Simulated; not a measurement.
# Ta2NF2 MXene bilayer, AA: dipole of the cell against applied field, fitted and tested on a withheld row

System: Ta2NF2 MXene bilayer, AA, 4 F, 4 Ta and 2 N in the cell. Cell as run: a = 3.285, b = 3.285, c = 29.361 Å, angles 90.0, 90.0, 120.0°, 10 atoms. From the study “Ta2NF2 MXene bilayer (AA) in a perpendicular field”.

Method: plane-wave DFT, PBE-D3(BJ), built-in PAW; response to a field along the normal, atoms held. The program's warnings: vacuum below Fermi and xc potential rough in thin density. There is no gap over 0.03 eV, with or without the field. The first relaxation ran with spin and lost its moment, and the later runs have none; other magnetic states were not tried. Spin-orbit coupling is left out, which matters for the bands of elements this heavy.

Results; the value marked ? is withheld:

```
applied field (V/Å)  dipole of the cell (e·Å)
               -0.3                   -0.1855
               -0.1                   -0.0618
                  0                    0.0000
                0.1                         ?
                0.5                    0.3099
```

Choose a law, fit it, and give the withheld dipole of the cell (applied field = 0.1 V/Å).

**Law.** In a weak field the induced dipole is proportional to the field, so the points should lie on a straight line whose intercept is the permanent dipole. In symbols, p = c0 + c1 F, with dipole of the cell in e·Å.

**Fit.** Least squares on 4 rows: the means are 0.025 for F and 0.01565 for the value; the sums about the means are Sxx = 0.3475 and Sxy = 0.215215. So c1 = Sxy/Sxx = 0.619324 and c0 = 0.01565 − c1 × 0.025 = 1.6691e-4.

```
applied field (V/Å)  computed       fit  computed − fit
               -0.3   -0.1855  -0.18563         0.00013
               -0.1   -0.0618  -0.06177        -0.00003
                  0    0.0000   0.00017        -0.00017
                0.5    0.3099   0.30983         0.00007
```

The slope, 0.619 e Å²/V, is the response of the cell; times 14.40 eV Å it is a polarisability volume α of 8.92 Å³. Over the cell's area of 9.346 Å², 4πα/A = 12 Å, which in a slab model is d (1 − 1/ε).

**Prediction.** At applied field = 0.1 V/Å the law predicts 0.06210 e·Å. The computed value is 0.0618 e·Å, 0.00030 below the prediction. The row lies between fitted rows, so this is an interpolation. The miss is 2.6 times the rms residual of the fit, 0.00011.

Wall times in the study that this comes from, which may hold more runs than are used here (PBE-D3(BJ), Ta2NF2, 10 atoms, k-mesh 18×18×1, cutoff 420 eV), all on 4 threads of AMD EPYC 9R14 (Zen 4), shared host:

| run | runs | wall time |
| --- | --- | --- |
| SCF, bands and DOS | 2 | 41 to 45 s each |
| SCF and bands | 3 | 18 to 19 s each |

[Logs are printed without paths, hosts, clocks, repeated set-up lines and the standing remarks that a program may print on its own settings, such as how far it seeks lower states.]

[Hosts, paths, dates, database ids (printed as entryN), source tags and the programs' standing remarks are cut or masked in the printed files.]

[Maps of the electrostatic potential energy from the program leave out the sawtooth potential of an applied field or a dipole correction, so their vacuum need not be flat; planar profiles and work functions include it.]
